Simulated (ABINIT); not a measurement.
# Calculated records

**RbTaS3 (Pm-3m): zone-centre phonons**

The structure is cubic, space group Pm-3m (No. 221). Conventional cell: a = 4.780 Å, b = 4.780 Å, c = 4.780 Å, α = 90.00°, β = 90.00°, γ = 90.00°. Rb has 12 S at 3.38 Å nearest. Nearest to Ta lie 6 S at 2.39 Å. Nearest to S lie 2 Ta at 2.39 Å and 4 Rb at 3.38 Å. Farther neighbours and most contacts between anions are not listed.

```
Rb Ta S
1.0
     4.77986    0.00000    0.00000
     0.00000    4.77986    0.00000
     0.00000    0.00000    4.77986
Rb Ta S
1 1 3
Direct
  0.00000 0.00000 0.00000
  0.50000 0.50000 0.50000
  0.50000 0.50000 0.00000
  0.50000 0.00000 0.50000
  0.00000 0.50000 0.50000
```

| Property | Result |
| --- | --- |
| method | DFT LDA, scalar-relativistic, plane waves, PseudoDojo norm-conserving pseudopotentials |
| program | ABINIT 10.8.3 |
| settings of one run | cutoff 25 Ha, 6×6×6 k-mesh, nonlocal form Legendre, Gaussian occupations, smearing width 0.01 Ha, q point (0, 0, 0), tolvrs 1.00e-10 |
| notes | The structure was built from a prototype and need not be the compound’s stable phase. Spin-orbit coupling is left out, which can matter for the heavy elements here. In a metal the frequencies hang on the k mesh and the smearing, most of all near Kohn anomalies. |
| space group after relaxation | Pm-3m |
| volume per atom | 21.8 Å³ |
| highest optical zone-centre mode (no LO-TO term) | 350.4 cm⁻¹ |
| lowest optical zone-centre mode | 76.3 cm⁻¹ |
| imaginary optical modes at the zone centre (no q mesh in this session) | none |

At the LDA level the optical modes of RbTaS3 (Pm-3m) at the zone centre run from 76 to 350 cm⁻¹. These are harmonic frequencies at zero temperature: anharmonic shifts and linewidths and thermal expansion are left out.

Measured cost of this study's runs, whether or not they are used above (ABINIT, LDA, RbTaS3, 5 atoms), on shared hosts:

| run | k-mesh | cutoff | hardware | runs | wall time |
| --- | --- | --- | --- | --- | --- |
| single point | 4×4×4 | 25 Ha | 4 MPI ranks of Arm Neoverse V1 | 1 | 22 s |
| relax cell and atoms | 4×4×4 | 26 Ha | 4 MPI ranks of Arm Neoverse V1 | 1 | 2.1 min |
| relax cell and atoms | 6×6×6 | 32 Ha | 4 MPI ranks of Arm Neoverse V1 | 1 | 3 min |
| single point | 6×6×6 | 25 Ha | 4 MPI ranks of Arm Neoverse V1 | 1 | 47 s |
| zone-centre linear response | 6×6×6 | 25 Ha | 4 MPI ranks of Arm Neoverse V1 | 1 | 6 min |
| zone-centre analysis | 6×6×6 | 25 Ha | 1 thread of Arm Neoverse V1 | 2 | 0.5 s each |

Each time is that of one step. Some steps read the files of earlier runs, which need not all be listed here.

[Host names and launcher messages were left out of these logs when they were recorded.]

[Logs are printed without paths, hosts, clocks, repeated set-up lines and the standing remarks that a program may print on its own settings, such as how far it seeks lower states.]

[Hosts, paths, dates, database ids (printed as entryN), source tags and the programs' standing remarks are cut or masked in the printed files.]
